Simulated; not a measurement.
# Hf(0001) / 4.25 Å vacuum / Hf(0001): current against voltage

Wanted: I(V), the biased transmission and the potential profile of Hf(0001) / 4.25 Å vacuum / Hf(0001).

Main program and level: unnamed code; plane-wave DFT, PBE, PAW files; density and current solved under bias between two reservoirs (Landauer), atoms on ideal sites; PAW set soft_1, in the first sound run; inputs show where later runs differ.

## Step 1: The starting structure

The cell holds 20 atoms: 20 Hf. Cell: a = 3.197 Å, b = 3.197 Å, c = 63.770 Å, α = 90.0°, β = 90.0°, γ = 120.0°. It derives from Hf. Regions: left lead, 10 atoms (10 Hf); right lead, 10 atoms (10 Hf). Vacuum lies along c.

## Step 2: The bias sweep

The density is solved on a 7×7 mesh with one point along the slab's normal, since vacuum closes the cell; the transmission takes a finer 16×16 mesh, because tunnelling weighs small parts of the zone. The current is taken at 300 K, and the energy step of 0.036 eV resolves that Fermi function; the density is filled with the wider smearing of 0.1 eV, which the coarser mesh needs. The outer part of each lead acts as a reservoir.

input.yaml

```yaml
crystal:
  lattice:
    - [3.1967, 0.0, 0.0]
    - [-1.59835, 2.7684234083, 0.0]
    - [0.0, 0.0, 63.7702]
  atoms:
    - { symbol: Hf, position: [0.3333333333, 0.6666666667, 0.1097691398] }
    - { symbol: Hf, position: [0.6666666667, 0.3333333333, 0.1494255938] }
    - { symbol: Hf, position: [0.3333333333, 0.6666666667, 0.1890820477] }
    - { symbol: Hf, position: [0.6666666667, 0.3333333333, 0.2287385017] }
    - { symbol: Hf, position: [0.3333333333, 0.6666666667, 0.2683949556] }
    - { symbol: Hf, position: [0.6666666667, 0.3333333333, 0.3080514096] }
    - { symbol: Hf, position: [0.3333333333, 0.6666666667, 0.3477078635] }
    - { symbol: Hf, position: [0.6666666667, 0.3333333333, 0.3873643175] }
    - { symbol: Hf, position: [0.3333333333, 0.6666666667, 0.4270207715] }
    - { symbol: Hf, position: [0.6666666667, 0.3333333333, 0.4666772254] }
    - { symbol: Hf, position: [0.6666666667, 0.3333333333, 0.5333227746] }
    - { symbol: Hf, position: [0.3333333333, 0.6666666667, 0.5729792285] }
    - { symbol: Hf, position: [0.6666666667, 0.3333333333, 0.6126356825] }
    - { symbol: Hf, position: [0.3333333333, 0.6666666667, 0.6522921365] }
    - { symbol: Hf, position: [0.6666666667, 0.3333333333, 0.6919485904] }
    - { symbol: Hf, position: [0.3333333333, 0.6666666667, 0.7316050444] }
    - { symbol: Hf, position: [0.6666666667, 0.3333333333, 0.7712614983] }
    - { symbol: Hf, position: [0.3333333333, 0.6666666667, 0.8109179523] }
    - { symbol: Hf, position: [0.6666666667, 0.3333333333, 0.8505744062] }
    - { symbol: Hf, position: [0.3333333333, 0.6666666667, 0.8902308602] }
kpoints:
  mp_grid: { grid: [7, 7, 1] }
hamiltonian:
  xc: pbe
  pseudopotentials: { kind: paw, paw: { folder: soft_1 } }
scf:
  occupations: { method: fermi_dirac, width: 0.1 }
  max_iter: 80
output:
  current_voltage:
    leads: [[4, 6], [14, 16]]
    bias: [0.3, 0.6, 1.0, 1.5, 2.0]
    kmesh: [16, 16]
    de: 0.036
    electrode_ends: [9, 10]
  write_potential: true
  write_density: true
  volumetric_format: npy
  elf: true
```

Run with:

```console
$ dft run input.yaml --threads 4 --pin off --max-ram 15360MiB --backend cpu --events-out ev --progress --plain --runs-dir out
```

Numbers of over 12 decimals in the logs are rounded to 6 here.

Log:

```text
Engine: dft, aarch64-unknown-linux-gnu
Pseudopotentials: kind: paw
Pseudopotential: Hf, paw, valence charge 26, recommended cutoff 420 eV (normal), soft_1/Hf.paw
Functional definition: PBE
  parameter kappa = 0.804
  parameter beta = 0.066725
  exchange = pbe_x(kappa = kappa, mu = beta*pi^2/3)
  correlation = pbe_c(beta = beta)
Crystal: 20 atoms, lattice volume = 564.355 Å³
Basis set: ecut = 420 eV, 11169 PW (Γ)
Bands: 312, of which v1, the nominal top of the filled ones, is band 260 counted from 1 (259 counted from 0)
Symmetry: 12 space group operations
Space group: P-6m2 (ITA 187), of the structure as read, at distance tolerance 8.3e-5 Å
k-points: 8 of 49 (time reversal used)
Non-local potential: Hf, projectors of the file, l = 0: 3, l = 1: 2, l = 2: 2, l = 3: 3
PAW form: soft (Blöchl's): semilocal exchange-correlation on the pseudo side does not see the compensation charge
PAW one-centre angular grid: Hf, 590 points (default); XC on 64 Gauss nodes
Initial density: superposition of atomic densities (neutral atoms: chi_scale 0, normalization atom)
Initial wavefunctions: pseudopotential atomic-orbital guess
Functional: x = pbe(κ = 0.804, μ = 0.219515), c = pbe(β = 0.066725)
SCF iter   1: F=—  HF=-314446.827831 eV  |F-HF|=—  |Δ(HF+E_count)|=         —  Δρ=3.81e-2  dr2=2.24e2  ethr=3.10e-3  ⟨swp⟩=6.6  Hψ=7876  notcnv=0  defer=45
preconditioner: auto → LDOS  [metal: Δε(μ)=0.006 eV  Ē_g=16.533 eV  σ=0.100 eV  W_gap=0.01  n_scr=228 (ndim 8)  ℏωp=34.2 eV  f_vac=0.183  D(μ)=26.40/eV (n_scr^D=280)  β→1.0]
SCF iter   2: F=—  HF=-314443.642194 eV  |F-HF|=—  |Δ(HF+E_count)|=    3.19e0  Δρ=2.71e-2  dr2=2.69e2  ethr=3.10e-3  ⟨swp⟩=4.0  Hψ=5458  notcnv=0  defer=77
SCF iter   3: F=—  HF=-314441.252448 eV  |F-HF|=—  |Δ(HF+E_count)|=    2.39e0  Δρ=8.76e-3  dr2=1.26e1  ethr=3.10e-3  ⟨swp⟩=3.8  Hψ=6036  notcnv=0  defer=73
SCF iter   4: F=—  HF=-314441.002177 eV  |F-HF|=—  |Δ(HF+E_count)|=   2.50e-1  Δρ=2.50e-3  dr2=9.38e-1  ethr=2.43e-3  ⟨swp⟩=2.5  Hψ=3184  notcnv=0  defer=72
SCF iter   5: F=—  HF=-314440.997255 eV  |F-HF|=—  |Δ(HF+E_count)|=   4.92e-3  Δρ=1.20e-3  dr2=1.54e-2  ethr=1.80e-4  ⟨swp⟩=2.4  Hψ=3507  notcnv=0  defer=72
SCF iter   6: F=—  HF=-314440.993938 eV  |F-HF|=—  |Δ(HF+E_count)|=   3.32e-3  Δρ=3.96e-4  dr2=2.55e-2  ethr=2.95e-6  ⟨swp⟩=2.9  Hψ=4820  notcnv=0  defer=72
SCF iter   7: F=—  HF=-314440.993968 eV  |F-HF|=—  |Δ(HF+E_count)|=   3.02e-5  Δρ=1.97e-4  dr2=1.21e-3  ethr=2.95e-6  ⟨swp⟩=2.1  Hψ=2733  notcnv=0  defer=72
SCF iter   8: F=—  HF=-314440.993925 eV  |F-HF|=—  |Δ(HF+E_count)|=   4.31e-5  Δρ=6.97e-5  dr2=5.79e-4  ethr=2.32e-7  ⟨swp⟩=2.4  Hψ=4228  notcnv=0  defer=72
SCF iter   9: F=—  HF=-314440.993928 eV  |F-HF|=—  |Δ(HF+E_count)|=   3.73e-6  Δρ=3.59e-5  dr2=8.92e-5  ethr=1.11e-7  ⟨swp⟩=1.5  Hψ=2702  notcnv=0  defer=72
SCF iter  10: F=—  HF=-314440.993950 eV  |F-HF|=—  |Δ(HF+E_count)|=   2.21e-5  Δρ=1.68e-5  dr2=9.42e-6  ethr=1.71e-8  ⟨swp⟩=2.4  Hψ=4398  notcnv=0  defer=72
SCF iter  11: F=—  HF=-314440.993951 eV  |F-HF|=—  |Δ(HF+E_count)|=   3.92e-7  Δρ=7.03e-6  dr2=9.70e-7  ethr=1.81e-9  ⟨swp⟩=2.9  Hψ=4677  notcnv=0  defer=72
SCF iter  12: F=—  HF=-314440.993951 eV  |F-HF|=—  |Δ(HF+E_count)|=   5.77e-8  Δρ=3.72e-6  dr2=3.10e-7  ethr=1.86e-10  ⟨swp⟩=2.6  Hψ=4578  notcnv=0  defer=72
SCF iter  13: F=-314440.993951 eV  HF=-314440.993951 eV  |F-HF|=3.09e-8  |Δ(HF+E_count)|=   7.78e-8  Δρ=1.61e-6  dr2=4.27e-8  ethr=1.92e-11  ⟨swp⟩=18.8  Hψ=13215  notcnv=0
SCF 1 converged in 13 iterations: F = -314440.993951 eV  dr2 = 4.27e-8
  greatest PAW one-centre occupation: 0.999 electrons in one spin orbital (limit 2), on the Hf atom at site 19 (counted from 0), in its partial waves of l = 0
bias +0 V, iteration  1: dr2 1.81e-1 eV, mean Fermi level 13.5603 eV
bias +0 V, iteration  2: dr2 5.67e-3 eV, mean Fermi level 13.5601 eV
bias +0 V, iteration  3: dr2 1.24e-3 eV, mean Fermi level 13.5602 eV
bias +0 V, iteration  4: dr2 8.09e-5 eV, mean Fermi level 13.5612 eV
bias +0 V, iteration  5: dr2 8.64e-6 eV, mean Fermi level 13.5612 eV
bias +0 V, iteration  6: dr2 1.34e-6 eV, mean Fermi level 13.5613 eV
bias +0 V, iteration  7: dr2 2.43e-7 eV, mean Fermi level 13.5614 eV
bias +0 V, iteration  8: dr2 3.46e-8 eV, mean Fermi level 13.5615 eV
bias +0.3 V, iteration  1: dr2 1.16e2 eV, mean Fermi level 13.5484 eV
bias +0.3 V, iteration  2: dr2 9.99e0 eV, mean Fermi level 13.5602 eV
bias +0.3 V, iteration  3: dr2 6.23e-1 eV, mean Fermi level 13.5631 eV
bias +0.3 V, iteration  4: dr2 4.98e-3 eV, mean Fermi level 13.5628 eV
bias +0.3 V, iteration  5: dr2 1.33e-4 eV, mean Fermi level 13.5628 eV
bias +0.3 V, iteration  6: dr2 2.97e-5 eV, mean Fermi level 13.5627 eV
bias +0.3 V, iteration  7: dr2 2.01e-6 eV, mean Fermi level 13.5628 eV
bias +0.3 V, iteration  8: dr2 7.77e-7 eV, mean Fermi level 13.5628 eV
bias +0.3 V, iteration  9: dr2 1.23e-7 eV, mean Fermi level 13.5628 eV
bias +0.3 V, iteration 10: dr2 1.06e-8 eV, mean Fermi level 13.5628 eV
bias +0.6 V, iteration  1: dr2 1.50e-1 eV, mean Fermi level 13.5650 eV
bias +0.6 V, iteration  2: dr2 2.65e-2 eV, mean Fermi level 13.5664 eV
bias +0.6 V, iteration  3: dr2 2.05e-3 eV, mean Fermi level 13.5663 eV
bias +0.6 V, iteration  4: dr2 4.41e-5 eV, mean Fermi level 13.5664 eV
bias +0.6 V, iteration  5: dr2 5.09e-5 eV, mean Fermi level 13.5664 eV
bias +0.6 V, iteration  6: dr2 4.04e-6 eV, mean Fermi level 13.5664 eV
bias +0.6 V, iteration  7: dr2 1.44e-6 eV, mean Fermi level 13.5664 eV
bias +0.6 V, iteration  8: dr2 6.83e-7 eV, mean Fermi level 13.5664 eV
bias +0.6 V, iteration  9: dr2 8.14e-8 eV, mean Fermi level 13.5664 eV
bias +1 V, iteration  1: dr2 6.76e-1 eV, mean Fermi level 13.5632 eV
bias +1 V, iteration  2: dr2 4.38e-2 eV, mean Fermi level 13.5652 eV
bias +1 V, iteration  3: dr2 3.39e-2 eV, mean Fermi level 13.5648 eV
bias +1 V, iteration  4: dr2 1.41e-3 eV, mean Fermi level 13.5650 eV
bias +1 V, iteration  5: dr2 3.45e-4 eV, mean Fermi level 13.5648 eV
bias +1 V, iteration  6: dr2 2.50e-5 eV, mean Fermi level 13.5649 eV
bias +1 V, iteration  7: dr2 1.88e-5 eV, mean Fermi level 13.5648 eV
bias +1 V, iteration  8: dr2 2.29e-6 eV, mean Fermi level 13.5648 eV
bias +1 V, iteration  9: dr2 5.20e-7 eV, mean Fermi level 13.5648 eV
bias +1 V, iteration 10: dr2 6.48e-8 eV, mean Fermi level 13.5648 eV
bias +1.5 V, iteration  1: dr2 9.99e0 eV, mean Fermi level 13.5423 eV
bias +1.5 V, iteration  2: dr2 1.18e0 eV, mean Fermi level 13.5458 eV
bias +1.5 V, iteration  3: dr2 2.22e-1 eV, mean Fermi level 13.5458 eV
[...]
bias +2 V, iteration  6: dr2 8.34e-2 eV, mean Fermi level 13.5443 eV
bias +2 V, iteration  7: dr2 2.92e-2 eV, mean Fermi level 13.5453 eV
bias +2 V, iteration  8: dr2 6.94e-3 eV, mean Fermi level 13.5474 eV
bias +2 V, iteration  9: dr2 3.59e-3 eV, mean Fermi level 13.5478 eV
bias +2 V, iteration 10: dr2 1.36e-3 eV, mean Fermi level 13.5482 eV
bias +2 V, iteration 11: dr2 1.60e-4 eV, mean Fermi level 13.5482 eV
bias +2 V, iteration 12: dr2 8.26e-4 eV, mean Fermi level 13.5484 eV
bias +2 V, iteration 13: dr2 7.75e-5 eV, mean Fermi level 13.5483 eV
bias +2 V, iteration 14: dr2 8.34e-6 eV, mean Fermi level 13.5483 eV
bias +2 V, iteration 15: dr2 3.51e-6 eV, mean Fermi level 13.5483 eV
bias +2 V, iteration 16: dr2 1.35e-7 eV, mean Fermi level 13.5483 eV
bias +2 V, iteration 17: dr2 9.47e-9 eV, mean Fermi level 13.5483 eV
transmission: 102 of 1020 steps passed
transmission: 204 of 1020 steps passed
[...]
transmission: 1020 of 1020 steps passed
WARN: The output density's exchange-correlation potential varies sharply where the density is thin. Do not read a vacuum level from v_tot or v_xc, or from such a field of the output density. On a cell that repeats whose density bears no net charge and no dipole along the vacuum's axis use v_es (v_loc + v_h of the components); under efield.dipole_correction with no amplitude use v_es + v_field, which holds any externa [...]
SCF converged after 13 iterations
Free energy (F): -314440.993951 eV
Harris-Foulkes:  -314440.993951 eV  (|F-HF|=3.09e-8)
Internal energy: -314440.289313 eV  (E = F + TS)
E sigma→0 (E₀):  -314440.641632 eV
Entropy (-TS):   -0.704638 eV (-35.232 meV/atom)
Fermi energy:    13.567133 eV
--- Per-component energies (eV) ---
  E_band       = -2587.744930
  E_kinetic    = 8167.590387
  E_local      = -965492.537663  (includes V_loc(G=0)·N_el)
  E_nonlocal   = 1155.551297
  E_hartree    = 479911.261084
  E_xc         = -5326.140414
  E_vxc        = -5088.512879  (∫ρ·V_xc dr)
  E_paw        = -153924.763465  (= ΣΔE_a)
  E_vpaw       = -1152.425118  (= ΣTr[D̂ρ^β])
  E_aug_tail   = 0.001627  (compensation charges beyond the density's cutoff)
  E_ewald      = 321068.747833
  E_smearing   = -0.704638  (= −TS)
  E_closure    = 0.000000  (closes the sum)
  Σ components = -314440.993951   (vs F -314440.993951, Δ=0.00e0)
--- Band table (eV; the first three rows and the last of 8) ---
  k-point 0: bands = [... 256 lower, 14.5023, 14.5417, 14.5417, 14.5423, 14.5423, 14.5511, 14.5511, 14.5513, ... 48 higher]
  k-point 1: bands = [... 256 lower, 13.8233, 13.8929, 13.9335, 14.0029, 14.0075, 14.1178, 14.1225, 14.2646, ... 48 higher]
  k-point 2: bands = [... 256 lower, 13.0484, 13.0655, 13.2324, 13.4690, 13.4693, 13.7277, 13.9075, 13.9678, ... 48 higher]
  k-point 7: bands = [... 256 lower, 12.7400, 12.7824, 13.1792, 13.2211, 13.2270, 13.3038, 13.3375, 13.4261, ... 48 higher]
--- Current–voltage curve ---
  leads      : [4, 6] from 7.00 to 29.76 and [14, 16] from 34.01 to 56.77 Å, reservoirs outside 21.48 and 42.29
  electrodes : end at 29.76 and 34.01 Å
  density    : 385 bands, filled at a thermal energy of 1.000e-1 eV; current at 300 K
  bias (V)   current (A)   every other point   every other energy   edges, levels   drop (V)   electrons moved   misfit (meV)   iterations
        +0      0.0000e0            0.0000e0             0.0000e0        0.0000e0     +0.000            0.00e0           40.0   8
      +0.3     2.5616e-6           1.6901e-6            2.5647e-6       1.5000e-8     +0.240          -1.68e-3           75.7   10
      +0.6     2.5586e-6           1.3535e-6            2.5494e-6       6.5189e-8     +0.488          -2.69e-3          100.8   9
        +1     5.7737e-6           3.9115e-6            5.7380e-6       2.7765e-8     +0.795          -3.97e-3          143.9   10
      +1.5     1.3435e-5           1.1316e-5            1.3442e-5       4.3423e-8     +1.162          -3.46e-3          235.5   12
        +2     1.9826e-5           1.9152e-5            1.9771e-5       4.3708e-7     +1.567           3.42e-3          259.4   17
  At 0 V the conductance is 1.2440e-5 S, 1.4056e14 S/m².
  At 2 V, more electrons lie in bound states, which couple to no lead and are filled by their side, than have moved since 0 V: before a thin film that holds them the field can be low. See output.current_voltage.electrode_ends.
```

Wall time 43 min (4 threads of Arm Neoverse V1, shared host); peak memory 5.2 GiB.

This step gave:

```
free energy                 : -314440.9940 eV
energy at zero smearing     : -314440.6416 eV
Fermi energy                : 13.57 eV
conductance at 0 V          : 1.41e14 S/m²
conductance at 0 V per cell : 0.1606 G₀
current at 0.3 V            : 2.56e-6 A
voltage drop at 0.3 V       : 0.2396 V
current at 0.6 V            : 2.56e-6 A
voltage drop at 0.6 V       : 0.4875 V
current at 1 V              : 5.77e-6 A
voltage drop at 1 V         : 0.7951 V
current at 1.5 V            : 1.34e-5 A
voltage drop at 1.5 V       : 1.162 V
current at 2 V              : 1.98e-5 A
voltage drop at 2 V         : 1.567 V
cell area                   : 8.850 Å²
```

Cell area 8.850 Å². Current through one cell, I against bias:

```
bias (V)  current through one cell, I (μA)
   0.000                                 0
   0.300                              2.56
   0.600                              2.56
   1.000                              5.77
   1.500                              13.4
   2.000                              19.8
```

Curves for up to five of the biases; the window between the two Fermi levels is ±V/2. The transmission per spin, zone mean by energy, zero at the mean Fermi level; read off at these points:

```
energy (eV)    0 V   0.3 V   0.6 V    1.5 V      2 V
      -1.20      -       -       -        -  0.00483
      -1.10      -       -       -        -   9.2e-4
      -1.00      -       -       -  0.00807  0.00694
      -0.90      -       -       -   0.0150   0.0106
      -0.80      -       -       -   0.0546   0.0319
      -0.70      -       -       -   0.0411   0.0848
      -0.60      -       -       -   0.0866    0.103
      -0.50      -       -  0.0628    0.101    0.151
      -0.40      -  0.0419  0.0364    0.116    0.204
      -0.30      -  0.0106  0.0493    0.172    0.287
      -0.22  0.169  0.0737  0.0395    0.202    0.328
      -0.20  0.159  0.0823  0.0277    0.211    0.316
      -0.10  0.166  0.0922  0.0228    0.269    0.287
      -0.07  0.180   0.115  0.0630    0.230    0.291
       0.00  0.162  0.0969  0.0481    0.223    0.234
       0.10  0.141   0.122  0.0609    0.192    0.215
       0.18  0.172   0.119  0.0997   0.0973    0.190
       0.20  0.188   0.120  0.0949    0.101    0.198
       0.30      -   0.119  0.0853    0.102    0.139
       0.40      -   0.215  0.0941   0.0722   0.0425
       0.50      -       -  0.0932   0.0363   0.0682
       0.60      -       -       -   0.0451   0.0731
       0.70      -       -       -   0.0379   0.0439
       0.80      -       -       -   0.0591   0.0431
       0.90      -       -       -   0.0501   0.0194
       1.00      -       -       -   0.0833   0.0236
       1.10      -       -       -        -   0.0308
       1.20      -       -       -        -   0.0630
```

Table of open channels of the leads at 0 V, zone mean by energy, zero at the Fermi level:

```
energy (eV)  channels left  channels right
     -0.288          0.539           0.539
     -0.252          0.492           0.492
     -0.216          0.633           0.633
     -0.180          0.492           0.492
     -0.144          0.562           0.562
     -0.108          0.656           0.656
     -0.072          0.656           0.656
     -0.036          0.656           0.656
      0.000          0.711           0.711
      0.036          0.711           0.711
      0.072          0.711           0.711
      0.108          0.734           0.734
      0.144          0.734           0.734
      0.180          0.824           0.824
      0.216          0.828           0.828
      0.252          0.898           0.898
      0.288           1.04            1.04
```

The Hartree potential energy less that at 0 V, planar mean (0.3 V) oscillates, so the rows of the table below give means over windows of 5 Å about each position, cut where the curve ends. Its maxima inside the range that stand out by 2 % of the span (Å: eV): 5.5: 0.156, 33.1: -0.0144, 36.5: -0.0689. Its minima: 31.5: -0.0630, 35.8: -0.0782, 58.3: -0.155.

Hartree potential energy less that at 0 V, planar mean against z; means over each step:

```
z (Å)  0.3 V (eV)  0.6 V (eV)  1 V (eV)  1.5 V (eV)  2 V (eV)
    0      0.0404      0.0821     0.137       0.190     0.266
    5       0.136       0.275     0.455       0.663     0.893
   10       0.151       0.305     0.503       0.734     0.986
   15       0.147       0.298     0.490       0.713     0.959
   20       0.133       0.273     0.441       0.627     0.855
   25       0.107       0.225     0.372       0.550     0.741
   30      0.0125      0.0105    0.0417       0.169     0.233
   35     -0.0554      -0.128    -0.198      -0.240    -0.438
   40      -0.108      -0.220    -0.364      -0.537    -0.708
   45      -0.129      -0.257    -0.429      -0.648    -0.857
   50      -0.146      -0.290    -0.487      -0.747    -0.985
   55      -0.149      -0.295    -0.497      -0.765     -1.01
   60      -0.115      -0.227    -0.379      -0.582    -0.764
```

Valence density in the ca plane at fractional y = 0.333, with atoms of Hf within 0.2 Å of it. It is the smooth field of the valence electrons, not physical close to the nuclei.

Ten steps, logarithmic in the rise over the least value, from '0' (0 e/Å³) to '9' (46 e/Å³), each cell a mean:
```
00010001233210000100012332100000000000000000
00000001478521000000014785200000000000000000
00000002699731000000026997210000000000000000
00000001477520000000014775200000000000000000
00110000123210001100001232100011000000000000
01111000001000011110000000000111100000000000
01121000000000012210000000000122100000000000
01111000011000011110000110000111100000000000
```
Columns run along c (16.0 Å, from fractional 0.72 to 0.97 of the cell), rows up along a (3.2 Å). Atoms in or near the plane, at fractional coordinates: Hf at (0.77, 0.67), Hf at (0.85, 0.67).

Electrostatic potential energy in the ca plane at fractional y = 0.333, with atoms of Hf within 0.2 Å of it. With pseudopotentials it is smooth inside the atoms' cores, unlike the true potential.

Values in eV, 5 rows by 16 columns, each cell a mean:
```
 12  12   9 -14  -1  13  11  10 -13  -2  13  11  15  18  18  18
 15  15   5 -13  -9  14  15   7 -13 -10  14  15  16  18  18  18
 12  11   9 -13  -1  12  11  10 -13  -3  13  11  15  18  18  18
  7   2  13   9  12   8   1  13   9  12   9   1  13  17  18  18
  7   2  13   9  12   8   1  13   9  12   9   1  13  17  18  18
```
Columns run along c (16.0 Å, from fractional 0.72 to 0.97 of the cell; values clipped at the 3rd and 97th percentile), rows up along a (3.2 Å). Atoms in or near the plane, at fractional coordinates: Hf at (0.77, 0.67), Hf at (0.85, 0.67).

ELF in the ca plane at fractional y = 0.333, with atoms of Hf within 0.2 Å of it. It is the smooth field of the valence electrons, not physical close to the nuclei.

Values, 5 rows by 16 columns, each cell a mean:
```
0.36 0.34 0.27 0.59 0.32 0.36 0.33 0.28 0.57 0.35 0.38 0.28 0.37 0.24 0.04 0.00
0.61 0.68 0.38 0.83 0.52 0.59 0.69 0.37 0.81 0.55 0.56 0.59 0.53 0.27 0.04 0.00
0.37 0.35 0.28 0.60 0.33 0.37 0.35 0.28 0.58 0.36 0.39 0.30 0.37 0.23 0.04 0.00
0.21 0.24 0.30 0.23 0.30 0.21 0.24 0.30 0.23 0.31 0.23 0.27 0.23 0.20 0.04 0.00
0.20 0.23 0.31 0.22 0.31 0.20 0.23 0.30 0.22 0.31 0.22 0.26 0.22 0.20 0.04 0.00
```
Columns run along c (16.0 Å, from fractional 0.72 to 0.97 of the cell), rows up along a (3.2 Å). Atoms in or near the plane, at fractional coordinates: Hf at (0.77, 0.67), Hf at (0.85, 0.67).

The biased cycles converged, and the potential of a lead differs from one period to the next by at most 259 meV, more than the few hundredths of an eV wanted.

By hand: at 2 V the transmission averages 0.130 per spin between −V/2 and V/2, so I ≈ G0 T V = 7.748×10⁻⁵ S × 0.130 × 2 V = 2.0e-5 A, against 2.0e-5 A from the program's sum.

(Part 1 of 2 ends here.)

[Logs are printed without paths, hosts, clocks, repeated set-up lines and the standing remarks that a program may print on its own settings, such as how far it seeks lower states.]

[Hosts, paths, dates, database ids (printed as entryN), source tags and the programs' standing remarks are cut or masked in the printed files.]
